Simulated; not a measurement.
# Simulated STM of Y2CO2 MXene, 3 layers, AB

Wanted: filled- and empty-state images of Y2CO2 MXene, 3 layers, AB.

Method: plane-wave DFT, LDA, built-in PAW, in the first sound run; inputs show where later runs differ.

Report form: the programs' logs are mostly left out.

**1. The starting structure**

The cell holds 15 atoms: 6 O, 6 Y and 3 C. Cell: a = 3.478 Å, b = 3.478 Å, c = 74.188 Å, α = 90.0°, β = 90.0°, γ = 120.0°. Vacuum lies along c.

As a file:

```cif
data_structure
_symmetry_space_group_name_H-M 'P 1'
_symmetry_Int_Tables_number 1
_cell_length_a 3.4778
_cell_length_b 3.4778
_cell_length_c 74.1879
_cell_angle_alpha 90.000
_cell_angle_beta 90.000
_cell_angle_gamma 120.000
_cell_volume 777.07
loop_
_atom_site_label
_atom_site_type_symbol
_atom_site_fract_x
_atom_site_fract_y
_atom_site_fract_z
_atom_site_occupancy
O1 O 0.33333 0.66667 0.35451 1
Y2 Y 0.66667 0.33333 0.37148 1
C3 C 0.00000 0.00000 0.38997 1
Y4 Y 0.33333 0.66667 0.40847 1
O5 O 0.66667 0.33333 0.42544 1
O6 O 0.66667 0.33333 0.46453 1
Y7 Y 0.00000 0.00000 0.48150 1
C8 C 0.33333 0.66667 0.50000 1
Y9 Y 0.66667 0.33333 0.51850 1
O10 O 0.00000 0.00000 0.53547 1
O11 O 0.33333 0.66667 0.57456 1
Y12 Y 0.66667 0.33333 0.59153 1
C13 C 0.00000 0.00000 0.61003 1
Y14 Y 0.33333 0.66667 0.62852 1
O15 O 0.66667 0.33333 0.64549 1
```

**2. Relaxing the slab**

The starting cell is a guess, so the in-plane lattice and the atoms are relaxed first, with the slab cut off from its images along the normal.

input.yaml reads:

```yaml
crystal:
  lattice:
    - [3.47776, 0.0, 0.0]
    - [-1.73888, 3.0118285083, 0.0]
    - [0.0, 0.0, 74.1878988595]
  atoms:
    - { symbol: O, position: [0.3333333333, 0.6666666667, 0.354505255] }
    - { symbol: "Y", position: [0.6666666667, 0.3333333333, 0.3714768238] }
    - { symbol: C, position: [0.0, 0.0, 0.3899735256] }
    - { symbol: "Y", position: [0.3333333333, 0.6666666667, 0.4084702274] }
    - { symbol: O, position: [0.6666666667, 0.3333333333, 0.4254417963] }
    - { symbol: O, position: [0.6666666667, 0.3333333333, 0.4645317293] }
    - { symbol: "Y", position: [0.0, 0.0, 0.4815032982] }
    - { symbol: C, position: [0.3333333333, 0.6666666667, 0.5] }
    - { symbol: "Y", position: [0.6666666667, 0.3333333333, 0.5184967018] }
    - { symbol: O, position: [0.0, 0.0, 0.5354682707] }
    - { symbol: O, position: [0.3333333333, 0.6666666667, 0.5745582037] }
    - { symbol: "Y", position: [0.6666666667, 0.3333333333, 0.5915297726] }
    - { symbol: C, position: [0.0, 0.0, 0.6100264744] }
    - { symbol: "Y", position: [0.3333333333, 0.6666666667, 0.6285231762] }
    - { symbol: O, position: [0.6666666667, 0.3333333333, 0.645494745] }
  periodic: [true, true, false]
kpoints:
  mp_grid: { grid: [9, 9, 1] }
hamiltonian:
  xc: lda
scf:
  occupations: { method: fermi_dirac, width: 0.05 }
  convergence: { dr2_threshold: 1.0e-09 }
relax:
  f_tol: 0.015
  max_steps: 90
  cell: {}
output:
  write_potential: true
  write_density: true
  volumetric_format: npy
```

Launch:

```sh
$ dft run input.yaml --threads 4 --pin off --max-ram 6144MiB --backend cpu --events-out ev --progress --plain --runs-dir out
```

Run time: 4.6 min. Hardware: 4 threads of Arm Neoverse V2, shared host; peak memory 1.6 GiB; 18 min of CPU time.

Step by step:

```csv
step,energy less that of the first step (eV),largest force component (eV/Å),volume (Å³)
1,0.0000,5.3102,777.08
2,-6.1795,2.2644,777.40
3,-7.2693,0.8707,761.37
4,-7.5409,0.1326,778.74
5,-7.5584,0.0441,774.56
6,-7.5604,0.0370,774.99
7,-7.5606,0.0181,775.49
8,-7.5608,0.0096,775.72
9,-7.5609,0.0145,775.83
10*,-7.5598,0.0145,775.83
11,-7.5601,0.0049,775.58
12*,-7.5599,0.0049,775.58
```

Relaxation steps marked * repeat the geometry before them on a plane-wave basis chosen anew for their cell, so energy and pressure can jump there.

Forces are held to the 6 operations that the run works with; a distortion that breaks them can't arise in this run.

```csv
cell as run,before,after,change
a (Å),3.478,3.474,-0.1 %
b (Å),3.478,3.474,-0.1 %
```

The atoms that moved most (Å, along periodic axes as changes of fractional coordinates times the final cell, across vacuum about the mean position):

```csv
atom,dx,dy,dz,length
Y12,0.000,0.000,-0.659,0.659
Y9,0.000,0.000,0.529,0.529
O15,0.000,0.000,-0.516,0.516
Y4,0.000,0.000,0.467,0.467
O6,0.000,0.000,0.387,0.387
C13,0.000,0.000,-0.327,0.327
O1,0.000,0.000,0.320,0.320
Y2,0.000,0.000,-0.208,0.208
```

The relaxed structure:

```cif
data_structure
_symmetry_space_group_name_H-M 'P 1'
_symmetry_Int_Tables_number 1
_cell_length_a 3.4744
_cell_length_b 3.4744
_cell_length_c 74.1879
_cell_angle_alpha 90.000
_cell_angle_beta 90.000
_cell_angle_gamma 120.000
_cell_volume 775.58
loop_
_atom_site_label
_atom_site_type_symbol
_atom_site_fract_x
_atom_site_fract_y
_atom_site_fract_z
_atom_site_occupancy
O1 O 0.33333 0.66667 0.35882 1
Y2 Y 0.66667 0.33333 0.36868 1
C3 C 0.00000 0.00000 0.39174 1
Y4 Y 0.33333 0.66667 0.41477 1
O5 O 0.66667 0.33333 0.42464 1
O6 O 0.66667 0.33333 0.46975 1
Y7 Y 0.00000 0.00000 0.47961 1
C8 C 0.33333 0.66667 0.50264 1
Y9 Y 0.66667 0.33333 0.52562 1
O10 O 0.00000 0.00000 0.53554 1
O11 O 0.33333 0.66667 0.57272 1
Y12 Y 0.66667 0.33333 0.58264 1
C13 C 0.00000 0.00000 0.60561 1
Y14 Y 0.33333 0.66667 0.62868 1
O15 O 0.66667 0.33333 0.63854 1
```

This step gave:

```
energy at zero smearing : -26544.3990 eV
```

The lattice constant a goes from 3.478 to 3.474 Å.

**3. Images and spectra**

This step: plane-wave DFT, LDA, built-in PAW; Tersoff-Hamann images.

In the Tersoff-Hamann model the current follows the density of the states between the Fermi level and the bias, at the tip's place. That density is a faint tail, so the mesh is dense, empty bands are added and converged tightly, and narrow windows give the spectrum.

The cell differs from the one that the last finished run ended in (c 74.188 → 37.752 Å).

input.yaml reads:

```yaml
crystal:
  lattice:
    - [3.4744115009, 0.0, 0.0]
    - [-1.7372057505, 3.008928623, 0.0]
    - [0.0, 0.0, 37.7519880466]
  atoms:
    - { symbol: O, position: [0.3333333333, 0.6666666667, 0.2251537055] }
    - { symbol: "Y", position: [0.6666666667, 0.3333333333, 0.244529138] }
    - { symbol: C, position: [0.0, 0.0, 0.2898588307] }
    - { symbol: "Y", position: [0.3333333333, 0.6666666667, 0.3351113245] }
    - { symbol: O, position: [0.6666666667, 0.3333333333, 0.3545037998] }
    - { symbol: O, position: [0.6666666667, 0.3333333333, 0.4431553075] }
    - { symbol: "Y", position: [0.0, 0.0, 0.4625333254] }
    - { symbol: C, position: [0.3333333333, 0.6666666667, 0.507796359] }
    - { symbol: "Y", position: [0.6666666667, 0.3333333333, 0.5529535206] }
    - { symbol: O, position: [0.0, 0.0, 0.5724455264] }
    - { symbol: O, position: [0.3333333333, 0.6666666667, 0.6455041561] }
    - { symbol: "Y", position: [0.6666666667, 0.3333333333, 0.665001911] }
    - { symbol: C, position: [0.0, 0.0, 0.7101475007] }
    - { symbol: "Y", position: [0.3333333333, 0.6666666667, 0.7554674719] }
    - { symbol: O, position: [0.6666666667, 0.3333333333, 0.7748462945] }
kpoints:
  mp_grid: { grid: [18, 18, 1] }
hamiltonian:
  xc: lda
scf:
  occupations: { method: fermi_dirac, width: 0.05 }
  convergence: { dr2_threshold: 1.0e-09 }
  n_extra_bands: 24
efield:
  axis: 3
  dipole_correction: true
  ramp_position: 0.97
  ramp_width: 0.06
output:
  band_densities:
    - { e_range: [-1.0, 0] }
    - { e_range: [-1.5, 0] }
    - { e_range: [-2.5, 0] }
    - { e_range: [0, 1.0] }
    - { e_range: [0, 1.5] }
    - { e_range: [0, 2.5] }
    - { e_range: [-3.0, -2.8] }
    - { e_range: [-2.8, -2.6] }
    - { e_range: [-2.6, -2.4] }
    - { e_range: [-2.4, -2.2] }
    - { e_range: [-2.2, -2.0] }
    - { e_range: [-2.0, -1.8] }
    - { e_range: [-1.8, -1.6] }
    - { e_range: [-1.6, -1.4] }
    - { e_range: [-1.4, -1.2] }
    - { e_range: [-1.2, -1.0] }
    - { e_range: [-1.0, -0.8] }
    - { e_range: [-0.8, -0.6] }
    - { e_range: [-0.6, -0.4] }
    - { e_range: [-0.4, -0.2] }
    - { e_range: [-0.2, 0.0] }
    - { e_range: [0.0, 0.2] }
    - { e_range: [0.2, 0.4] }
    - { e_range: [0.4, 0.6] }
    - { e_range: [0.6, 0.8] }
    - { e_range: [0.8, 1.0] }
    - { e_range: [1.0, 1.2] }
    - { e_range: [1.2, 1.4] }
    - { e_range: [1.4, 1.6] }
    - { e_range: [1.6, 1.8] }
    - { e_range: [1.8, 2.0] }
    - { e_range: [2.0, 2.2] }
    - { e_range: [2.2, 2.4] }
    - { e_range: [2.4, 2.6] }
    - { e_range: [2.6, 2.8] }
    - { e_range: [2.8, 3.0] }
  band_residual_tolerance: 0.0001
  dos: { projected: true, e_range: [-5, 4] }
  write_potential: true
  write_density: true
  volumetric_format: npy
```

The job ended after 51 s (4 threads; peak memory 1.7 GiB).

Numbers from this step:

* energy at zero smearing: -26544.4106 eV
* work function, upper face: 5.996 eV
* dipole along the normal: 2.61e-4 e·Å
* decay constant at -1 V: 1.369 Å⁻¹
* decay constant at -1.5 V: 1.422 Å⁻¹
* decay constant at -2.5 V: 1.520 Å⁻¹
* decay constant at +1 V: 1.278 Å⁻¹
* decay constant at +1.5 V: 1.278 Å⁻¹
* decay constant at +2.5 V: 1.278 Å⁻¹

Tip height over the top atom over a1 and a2. Constant current at the density 5.632e-06 e/Å^3, sample bias +1.5 V.

Ten even steps from '_' (2.87 Å) to '@' (3.11 Å):
```
______..::::--====++++++++++++====--::::..______
____....::----======++++++======----::....______
......::::------============------::::..........
::::::::----------======----------::::::::......
::::--------------------------------::::::::::::
------------------------------------------------
======------------------------==================
++======------------------======++++++++++++++++
++++======------------======++++****************
**++++====----------====++++****##############**
**++++====--------====++++**######%%%%%%%%######
**++++==----------==++++**####%%%%%%%%%%%%%%####
**++====--------====++**####%%%%@@@@@@@@%%%%####
**++==----------==++**####%%%%@@@@@@@@@@%%%%####
++====--------====++**##%%%%@@@@@@@@@@@@%%%%##**
++==----------==++**####%%@@@@@@@@@@@@@@%%####**
==----::::----==++**##%%%%@@@@@@@@@@@@%%%%##**++
--::::::::::--==++**##%%%%@@@@@@@@@@%%%%##**++==
::::....::::--==++**##%%%%@@@@@@@@%%%%##**++==--
::......::::--==++**##%%%%%%%%%%%%%%##**++==--::
..____....::--==++**####%%%%%%%%####**++==--::..
______....::--==++**##############**++==--::....
______....::--==++****########****++==--::....__
______..::::--==++++**********++++==--::::..____
```
Columns: a1 from 0 to 0.958; rows upwards: a2 from 0 to 0.958.

Tip height over the top atom over a1 and a2. Constant current at the density 3.406e-08 e/Å^3, sample bias +1.5 V.

Values in Å, 12 rows by 16 columns, each cell a mean:
```
4.984 4.985 4.987 4.990 4.994 4.997 5.000 5.001 5.001 4.999 4.996 4.993 4.989 4.986 4.985 4.984
4.987 4.988 4.989 4.992 4.994 4.996 4.997 4.997 4.996 4.995 4.993 4.990 4.988 4.987 4.986 4.986
4.992 4.992 4.993 4.993 4.994 4.995 4.995 4.995 4.994 4.994 4.993 4.992 4.992 4.992 4.992 4.992
4.997 4.997 4.995 4.995 4.995 4.995 4.995 4.995 4.996 4.996 4.997 4.998 4.999 4.999 4.999 4.999
5.002 5.000 4.997 4.996 4.995 4.995 4.995 4.997 4.999 5.002 5.004 5.006 5.008 5.008 5.007 5.005
5.004 5.001 4.997 4.995 4.995 4.995 4.997 5.000 5.004 5.008 5.013 5.015 5.016 5.015 5.012 5.009
5.003 4.999 4.995 4.994 4.994 4.996 5.001 5.005 5.011 5.016 5.020 5.022 5.021 5.019 5.014 5.009
4.999 4.995 4.992 4.992 4.994 4.998 5.004 5.010 5.016 5.021 5.025 5.025 5.022 5.018 5.012 5.006
4.994 4.991 4.989 4.991 4.994 4.999 5.006 5.012 5.019 5.023 5.024 5.023 5.018 5.013 5.006 5.000
4.988 4.987 4.987 4.989 4.994 5.000 5.007 5.012 5.018 5.020 5.019 5.016 5.011 5.005 4.998 4.993
4.985 4.985 4.986 4.989 4.994 5.000 5.006 5.010 5.013 5.013 5.011 5.008 5.002 4.996 4.991 4.987
4.983 4.984 4.986 4.989 4.994 4.998 5.003 5.006 5.006 5.006 5.003 4.999 4.994 4.990 4.986 4.984
```
Columns: a1 from 0 to 0.958; rows upwards: a2 from 0 to 0.958.

Tip height over the top atom over a1 and a2. Constant current at the density 6.917e-08 e/Å^3, sample bias -1.5 V.

Ten even steps from '_' (4.958 Å) to '@' (5.052 Å):
```
______....::::--======++++======--::::....______
______....::::----==========----::::....________
__......::::::----------------::::::......______
......::::::::--------------::::::::............
::::::::::::::------------::::::::::::::::::::::
::::::::::::--------------::::::::::::::::::::::
--------------::::::::--------------------------
====----------::::::----------==================
++====--------::::--------====++++++++++++++++++
++====--------::--------====++++**************++
++++==----------------==++++****############****
++++==--------------==++++**####%%%%%%%%%%####**
++====----::::----====++**####%%%%@@@@%%%%####**
++==----::::::----==++**####%%@@@@@@@@@@%%####**
++==--::::::::--==++++**##%%@@@@@@@@@@@@%%##**++
==--::::::::::--==++**##%%%%@@@@@@@@@@%%%%##**++
--::::::::::::--==++**##%%@@@@@@@@@@@@%%##**++==
::::......::::--==++**##%%@@@@@@@@@@%%##**++==--
::........::::--==++**##%%%%@@@@%%%%##**++==--::
....__....::::--==++**##%%%%%%%%%%##**++==--::::
________..::::--==++**############**++==--::::..
________..::::--==++****######****++==--::::..__
________..::::--==++++********++++==--::::..____
________..::::--==++++++++++++++==--::::..______
```
Columns: a1 from 0 to 0.958; rows upwards: a2 from 0 to 0.958.

Tip height over the top atom over a1 and a2. Constant current at the density 1.116e-07 e/Å^3, sample bias -2.5 V.

Ten even steps from '0' (4.94 Å) to '9' (5.06 Å):
```
000112344555555443211000
001122344555554432211000
111223344444444332211100
112233344444443332211111
222333344444433332222222
333333444444433333333333
444444444444444444444444
444444444444444445555555
555444444444455555666655
655444444444556666777666
655444444445566777777776
655444444455677788888777
655443344556778899998877
654433344566788999998876
544333344567789999998776
443333344567899999998765
432222345567899999987655
322222345677899999877654
211112345677899998776543
111112345677888887765432
100112345667788776654321
000012345567777765543210
000012345566776655432100
000112344566666544321100
```
Columns: a1 from 0 to 0.958; rows upwards: a2 from 0 to 0.958.

Density over a1 and a2. Constant height 5 Å over the top atom, sample bias -2.5 V.

Ten even steps from '_' (0.94 × 1e-7 e/Å³) to '@' (1.35 × 1e-7 e/Å³):
```
______....::::--======++++======--::::....______
______....::::----==========----::::....________
__......::::------========------::::......______
......::::::------------------::::::............
::::::::::--------------------::::::::::........
::::::--------------------------::::::::::::::::
------------------------------------------------
====--------------------------==================
========----------------========++++++++++++++++
++======--------------======++++**************++
++++====------------====++++****############****
++++====----------====++++**######%%%%%%######**
++====------------====++**####%%%%@@@@%%%%####**
++==--------------==++**####%%@@@@@@@@@@%%####**
====----::::----====++**##%%@@@@@@@@@@@@%%##**++
==--::::::::::--==++**####%%@@@@@@@@@@%%####**++
--::::::::::::--==++**##%%@@@@@@@@@@@@%%##**++==
::::......::::--==++**##%%@@@@@@@@@@%%##**++==--
::........::::--==++**##%%%%@@@@%%%%##**++==--::
....__......::--==++**####%%%%%%####**++==--::..
________....::--==++**############**++==--::....
________....::--==++****######****++==--::....__
________....::--==++++********++++==--::....____
________..::::--====++++++++++====--::::..______
```
Columns: a1 from 0 to 0.958; rows upwards: a2 from 0 to 0.958.

The local density of states 4 A over the top atom by energy, zero at the Fermi level; values in e/(Å³ eV):

```csv
energy (eV),mean over the cell,over O (atom 15),over Y (atom 14)
-2.90,1.1e-6,1.2e-6,9.6e-7
-2.70,2.9e-6,3.3e-6,2.6e-6
-2.50,3.0e-6,3.7e-6,2.6e-6
-2.30,2.0e-6,2.8e-6,1.7e-6
-2.10,1.5e-6,2.4e-6,1.4e-6
-1.90,6.3e-7,1.1e-6,6.5e-7
-1.70,6.5e-8,1.3e-7,6.5e-8
-1.50,0,0,0
-1.30,3.6e-7,7.4e-7,2.7e-7
-1.10,8.5e-7,1.4e-6,7.1e-7
-0.90,7.7e-7,1.1e-6,7.1e-7
-0.70,4.4e-7,5.5e-7,4.2e-7
-0.50,4.9e-7,6.4e-7,4.3e-7
-0.30,1.2e-6,1.3e-6,1.1e-6
-0.10,1.6e-6,1.8e-6,1.5e-6
0.10,1.7e-6,2.0e-6,1.5e-6
0.30,2.4e-7,2.5e-7,2.5e-7
0.50,1.3e-7,1.4e-7,1.4e-7
0.70,1.1e-7,1.1e-7,1.2e-7
0.90,5.5e-8,5.5e-8,5.8e-8
1.10,4.6e-9,4.6e-9,4.8e-9
1.30,0,0,0
1.50,0,0,0
1.70,0,0,0
1.90,0,0,0
2.10,0,0,0
2.30,0,0,0
2.50,0,0,0
2.70,0,0,0
2.90,0,0,0
```

States from 0 to 1.5 eV. Planar mean of the window's density against height over the top atom:

```csv
height over the top atom (Å),planar mean of the window's density (e/Å³)
1.50,2.6e-4
1.75,1.4e-4
2.00,7.1e-5
2.25,3.8e-5
2.50,2.0e-5
2.75,1.1e-5
3.00,5.6e-6
3.25,3.0e-6
3.50,1.6e-6
3.75,8.3e-7
4.00,4.4e-7
4.25,2.3e-7
4.50,1.2e-7
4.75,6.5e-8
5.00,3.4e-8
5.25,1.8e-8
5.50,9.5e-9
5.75,5.0e-9
6.00,2.7e-9
6.25,1.4e-9
6.50,7.5e-10
6.75,4.0e-10
```

(Continued in part 2 of 2.)

[Logs are printed without paths, hosts, clocks, repeated set-up lines and the standing remarks that a program may print on its own settings, such as how far it seeks lower states.]

[Hosts, paths, dates, database ids (printed as entryN), source tags and the programs' standing remarks are cut or masked in the printed files.]
